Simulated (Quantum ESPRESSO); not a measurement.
## CoC2S2N2: which magnetic order is lowest

Aim: find out which collinear order of CoC2S2N2 costs least.

Main program and level: Quantum ESPRESSO 7.5; PBE with U = 3.5 eV on Co d (ortho-atomic projectors); plane waves with GBRV 1.5 PBE potentials, no spin-orbit coupling.

### 1. The starting structure

Symmetry: C2/m, No. 12, monoclinic system. The conventional cell has a = 10.596 Å, b = 3.725 Å, c = 6.166 Å, α = 90.00°, β = 105.86°, γ = 90.00°. Nearest to Co lie 2 N at 2.03 Å and 4 S at 2.58 Å. Nearest to C lie 1 N at 1.14 Å and 1 S at 1.66 Å. S has 1 C at 1.66 Å and 2 Co at 2.58 Å nearest. Nearest to N lie 1 C at 1.14 Å and 1 Co at 2.03 Å. Farther neighbours and most contacts between anions are not listed.

The cell comes from the Crystallography Open Database.

### 2. Run 1 (ferro +)

The signs are those of the starting moments on the seeded atoms, the atoms that are given a moment.

pw.in

```
&CONTROL
  calculation = 'scf'
  prefix = 'pwscf'
  outdir = './tmp'
  pseudo_dir = './pseudo'
  disk_io = 'nowf'
/
&SYSTEM
  ibrav = 0
  celldm(1) = 8
  nat = 7
  ntyp = 4
  ecutwfc = 40
  ecutrho = 280
  nbnd = 35
  occupations = 'smearing'
  smearing = 'fd'
  degauss = 0.00367493
  nspin = 2
  starting_magnetization(1) = 0.1765
  starting_magnetization(2) = 0
  starting_magnetization(3) = 0
  starting_magnetization(4) = 0
/
&ELECTRONS
  conv_thr = 1.4d-08
  electron_maxstep = 150
  mixing_beta = 0.3
/
ATOMIC_SPECIES
Co     58.9332 co_pbe_v1.2.uspp.F.UPF
C      12.0110 c_pbe_v1.2.uspp.F.UPF
S      32.0600 s_pbe_v1.4.uspp.F.UPF
N      14.0070 n_pbe_v1.2.uspp.F.UPF
CELL_PARAMETERS alat
   1.2514593152451   -0.4399565877047    0.0000000000000
   1.2514593152451    0.4399565877047    0.0000000000000
  -0.3980922996297    0.0000000000000    1.4010399002205
ATOMIC_POSITIONS crystal
Co      0.0000000000    0.0000000000    0.0000000000
C       0.7644300000    0.7644300000    0.2186200000
C       0.2355700000    0.2355700000    0.7813800000
S       0.6185200000    0.6185200000    0.2680600000
S       0.3814800000    0.3814800000    0.7319400000
N       0.8619500000    0.8619500000    0.1729400000
N       0.1380500000    0.1380500000    0.8270600000
K_POINTS automatic
6 6 6 0 0 0
HUBBARD {ortho-atomic}
U Co-3d 3.5000
```

Command:

```bash
$ OMP_NUM_THREADS=1 mpirun -n 4 pw.x -nk 4 -in pw.in > pw.out
```

What it wrote:

```text
Program PWSCF v.7.5 starts

     Message from routine setup:
     using ibrav=0 with symmetry is DISCOURAGED, use correct ibrav instead

     K-points division:     npool     =       4
     Subspace diagonalization in iterative solution of the eigenvalue problem:

     G-vector sticks info
     --------------------
     sticks:   dense  smooth     PW     G-vecs:    dense   smooth      PW
     Sum        1571     907    277                62501    27017    4783

     Using Slab Decomposition

     bravais-lattice index     =            0
     lattice parameter (alat)  =       8.0000  a.u.
     unit-cell volume          =     789.9089 (a.u.)^3
     number of atoms/cell      =            7
     number of atomic types    =            4
     number of electrons       =        47.00
     number of Kohn-Sham states=           35
     kinetic-energy cutoff     =      40.0000  Ry
     charge density cutoff     =     280.0000  Ry
     scf convergence threshold =      1.4E-08
     mixing beta               =       0.3000
     number of iterations used =            8  plain     mixing
     Exchange-correlation= SLA  PW   PBE  PBE
                           (   1   4   3   4   0   0   0)
     Hubbard projectors: ortho-atomic
     Hubbard parameters of DFT+U (Dudarev formulation) in eV:
     U(Co-3d) =  3.5000

     Internal variables: lda_plus_u =T, lda_plus_u_kind = 0

     Internal variables: orbital_resolved =F, hub_pot_fix =F, apply_U = F

     celldm(1)=   8.000000  celldm(2)=   0.000000  celldm(3)=   0.000000
     celldm(4)=   0.000000  celldm(5)=   0.000000  celldm(6)=   0.000000

     crystal axes: (cart. coord. in units of alat)
               a(1) = (   1.251459  -0.439957   0.000000 )
               a(2) = (   1.251459   0.439957   0.000000 )
               a(3) = (  -0.398092   0.000000   1.401040 )

     reciprocal axes: (cart. coord. in units 2 pi/alat)
               b(1) = (  0.399534 -1.136476  0.113524 )
               b(2) = (  0.399534  1.136476  0.113524 )
               b(3) = ( -0.000000  0.000000  0.713756 )

     PseudoPot. # 1 for Co read from file:
     co_pbe_v1.2.uspp.F.UPF
     Pseudo is Ultrasoft + core correction, Zval = 17.0
     Generated by new atomic code, or converted to UPF format
     Using radial grid of  863 points,  6 beta functions with:
                l(1) =   0
                l(2) =   0
                l(3) =   1
                l(4) =   1
                l(5) =   2
                l(6) =   2
     Q(r) pseudized with  8 coefficients,  rinner =    1.200   1.200   1.200
                                                       1.200   1.200

     PseudoPot. # 2 for C  read from file:
     c_pbe_v1.2.uspp.F.UPF
     Pseudo is Ultrasoft + core correction, Zval =  4.0
     Generated by new atomic code, or converted to UPF format
     Using radial grid of  721 points,  4 beta functions with:
                l(1) =   0
                l(2) =   0
                l(3) =   1
                l(4) =   1
     Q(r) pseudized with  8 coefficients,  rinner =    1.100   1.100   1.100

     PseudoPot. # 3 for S  read from file:
     s_pbe_v1.4.uspp.F.UPF
     Pseudo is Ultrasoft + core correction, Zval =  6.0
     Generated by new atomic code, or converted to UPF format
     Using radial grid of  907 points,  6 beta functions with:
                l(1) =   0
                l(2) =   0
                l(3) =   1
                l(4) =   1
                l(5) =   2
                l(6) =   2
     Q(r) pseudized with  8 coefficients,  rinner =    1.300   1.300   1.300
                                                       1.300   1.300

     PseudoPot. # 4 for N  read from file:
     n_pbe_v1.2.uspp.F.UPF
     Pseudo is Ultrasoft + core correction, Zval =  5.0
     Generated by new atomic code, or converted to UPF format
     Using radial grid of  729 points,  4 beta functions with:
                l(1) =   0
                l(2) =   0
                l(3) =   1
                l(4) =   1
     Q(r) pseudized with  8 coefficients,  rinner =    0.900   0.900   0.900

     atomic species   valence    mass     pseudopotential
     Co               17.00    58.93320     Co( 1.00)
     C                 4.00    12.01100     C ( 1.00)
     S                 6.00    32.06000     S ( 1.00)
     N                 5.00    14.00700     N ( 1.00)

     Starting magnetic structure
     atomic species   magnetization
     Co              0.176
     C               0.000
     S               0.000
     N               0.000

      4 Sym. Ops., with inversion, found

   Cartesian axes

     site n.     atom                  positions (alat units)
         1        Co     tau(   1) = (   0.0000000   0.0000000   0.0000000  )
         2        C      tau(   2) = (   1.8262752   0.0000000   0.3062953  )
         3        C      tau(   3) = (   0.2785512   0.0000000   1.0947446  )
         4        S      tau(   4) = (   1.4413926   0.0000000   0.3755628  )
         5        S      tau(   5) = (   0.6634337   0.0000000   1.0254771  )
         6        N      tau(   6) = (   2.0885446   0.0000000   0.2422958  )
         7        N      tau(   7) = (   0.0162817   0.0000000   1.1587441  )

     number of k points=    68  Fermi-Dirac smearing, width (Ry)=  0.0037
                       cart. coord. in units 2pi/alat
        k(    1) = (   0.0000000   0.0000000   0.0000000), wk =   0.0046296
        k(    2) = (   0.0000000   0.0000000   0.1189593), wk =   0.0092593
        k(    3) = (   0.0000000   0.0000000   0.2379185), wk =   0.0092593
        k(    4) = (   0.0000000   0.0000000  -0.3568778), wk =   0.0046296
        k(    5) = (   0.0665889   0.1894126   0.0189206), wk =   0.0185185
        [... 63 further k-points ...]

     Dense  grid:    62501 G-vectors     FFT dimensions: (  60,  60,  64)

     Smooth grid:    27017 G-vectors     FFT dimensions: (  45,  45,  48)

     Check: negative core charge=   -0.000011
     Generating pointlists ...
     new r_m :   0.1980 (alat units)  1.5840 (a.u.) for type    1
     new r_m :   0.1114 (alat units)  0.8909 (a.u.) for type    2
     new r_m :   0.1613 (alat units)  1.2905 (a.u.) for type    3
     new r_m :   0.1114 (alat units)  0.8909 (a.u.) for type    4

     Initial potential from superposition of free atoms

     starting charge      45.9998, renormalised to      47.0000

     STARTING HUBBARD OCCUPATIONS:

     =================== HUBBARD OCCUPATIONS ===================
     ------------------------ ATOM    1 ------------------------
     Tr[ns(  1)] (up, down, total) =   5.00000  2.00000  7.00000
     Atomic magnetic moment for atom   1 =   3.00000
     [... lines left out ...]
     Number of occupied Hubbard levels =    7.0000

     Atomic wfc used for Hubbard projectors are orthogonalized

     Starting wfcs are   37 randomized atomic wfcs

     Self-consistent Calculation

     iteration #  1     ecut=    40.00 Ry     beta= 0.30
     Davidson diagonalization with overlap
     ethr =  1.00E-02,  avg # of iterations =  5.1

     =================== HUBBARD OCCUPATIONS ===================
     ------------------------ ATOM    1 ------------------------
     Tr[ns(  1)] (up, down, total) =   4.81316  1.31442  6.12758
     Atomic magnetic moment for atom   1 =   3.49874
     [... lines left out ...]
     Number of occupied Hubbard levels =    6.1276

     total energy              =    -408.75862071 Ry
     estimated scf accuracy    <       2.93708457 Ry

     total magnetization       =     3.00 Bohr mag/cell
     absolute magnetization    =     4.01 Bohr mag/cell

     iteration #  2     ecut=    40.00 Ry     beta= 0.30
     Davidson diagonalization with overlap
     ethr =  6.25E-03,  avg # of iterations =  2.0

     total energy              =    -409.03274433 Ry
     estimated scf accuracy    <       6.72754789 Ry

     total magnetization       =     1.12 Bohr mag/cell
     absolute magnetization    =     1.23 Bohr mag/cell

     iteration #  3     ecut=    40.00 Ry     beta= 0.30
     Davidson diagonalization with overlap
     ethr =  6.25E-03,  avg # of iterations =  1.6

     total energy              =    -409.66468577 Ry
     estimated scf accuracy    <       0.25418804 Ry

     total magnetization       =     3.00 Bohr mag/cell
     absolute magnetization    =     3.18 Bohr mag/cell

     [... further iterations left out ...]

     iteration # 30     ecut=    40.00 Ry     beta= 0.30
     Davidson diagonalization with overlap
     ethr =  1.58E-09,  avg # of iterations =  2.0

     total energy              =    -409.71094349 Ry
     estimated scf accuracy    <       0.00000023 Ry

     total magnetization       =     3.00 Bohr mag/cell
     absolute magnetization    =     3.10 Bohr mag/cell

     iteration # 31     ecut=    40.00 Ry     beta= 0.30
     Davidson diagonalization with overlap
     ethr =  4.85E-10,  avg # of iterations =  2.0

     total energy              =    -409.71094570 Ry
     estimated scf accuracy    <       0.00000077 Ry

     total magnetization       =     3.00 Bohr mag/cell
     absolute magnetization    =     3.10 Bohr mag/cell

     iteration # 32     ecut=    40.00 Ry     beta= 0.30
     Davidson diagonalization with overlap
     ethr =  4.85E-10,  avg # of iterations =  2.0

     total energy              =    -409.71094586 Ry
     estimated scf accuracy    <       0.00000011 Ry

     total magnetization       =     3.00 Bohr mag/cell
     absolute magnetization    =     3.10 Bohr mag/cell

     iteration # 33     ecut=    40.00 Ry     beta= 0.30
     Davidson diagonalization with overlap
     ethr =  2.44E-10,  avg # of iterations =  2.0

     Magnetic moment per site  (integrated on atomic sphere of radius R)
     atom   1 (R=0.198)  charge= 14.3574  magn=  2.4480
     atom   2 (R=0.111)  charge=  1.0098  magn= -0.0042
     atom   3 (R=0.111)  charge=  1.0098  magn= -0.0042
     atom   4 (R=0.161)  charge=  1.7869  magn=  0.0464
     atom   5 (R=0.161)  charge=  1.7869  magn=  0.0464
     atom   6 (R=0.111)  charge=  1.7615  magn=  0.0298
     atom   7 (R=0.111)  charge=  1.7615  magn=  0.0298

     End of self-consistent calculation

     =================== HUBBARD OCCUPATIONS ===================
     ------------------------ ATOM    1 ------------------------
     Tr[ns(  1)] (up, down, total) =   4.94934  2.37178  7.32113
     Atomic magnetic moment for atom   1 =   2.57756
     [... lines left out ...]
     Number of occupied Hubbard levels =    7.3211

     Number of k-points >= 100: set verbosity='high' to print the bands.

     the Fermi energy is     4.3798 ev

!    total energy              =    -409.71094607 Ry
     estimated scf accuracy    <       0.00000001 Ry
     smearing contrib. (-TS)   =      -0.00000000 Ry
     internal energy E=F+TS    =    -409.71094607 Ry

     The total energy is F=E-TS. E is the sum of the following terms:
     one-electron contribution =    -357.30487062 Ry
     hartree contribution      =     193.74236238 Ry
     xc contribution           =     -67.30136403 Ry
     ewald contribution        =    -178.90651203 Ry
     Hubbard energy            =       0.05943824 Ry

     total magnetization       =     3.00 Bohr mag/cell
     absolute magnetization    =     3.10 Bohr mag/cell

     convergence has been achieved in  33 iterations

=------------------------------------------------------------------------------=
   JOB DONE.
=------------------------------------------------------------------------------=
```

It took 2.4 min on 4 MPI ranks of Intel Xeon 6975P-C (Granite Rapids), shared host; peak memory 0.91 GiB; 9.7 min of CPU time.

Spin moment in the atom's sphere by atom:

```
atom  spin moment in the atom's sphere (μB)
 Co1                                   2.45
  C2                                   0.00
  C3                                   0.00
  S4                                   0.05
  S5                                   0.05
  N6                                   0.03
  N7                                   0.03
```

Read from the output:

- smearing term TS: 1.69e-8 eV
- magnetization: 3 μB
- absolute magnetization: 3.102 μB
- final state: ferromagnetic

[end of part 1 of 3]

[Logs and program files are shortened in this print: banners, set-up blocks, solver, clock and traceback lines can be left out without a mark of their own.]

[Logs are printed without paths, hosts, clocks, repeated set-up lines and the standing remarks that a program may print on its own settings, such as how far it seeks lower states.]

[Hosts, paths, dates, database ids (printed as entryN), source tags and the programs' standing remarks are cut or masked in the printed files.]

[Where a cell is said to come from a database of computed structures, the database is the Materials Project.]
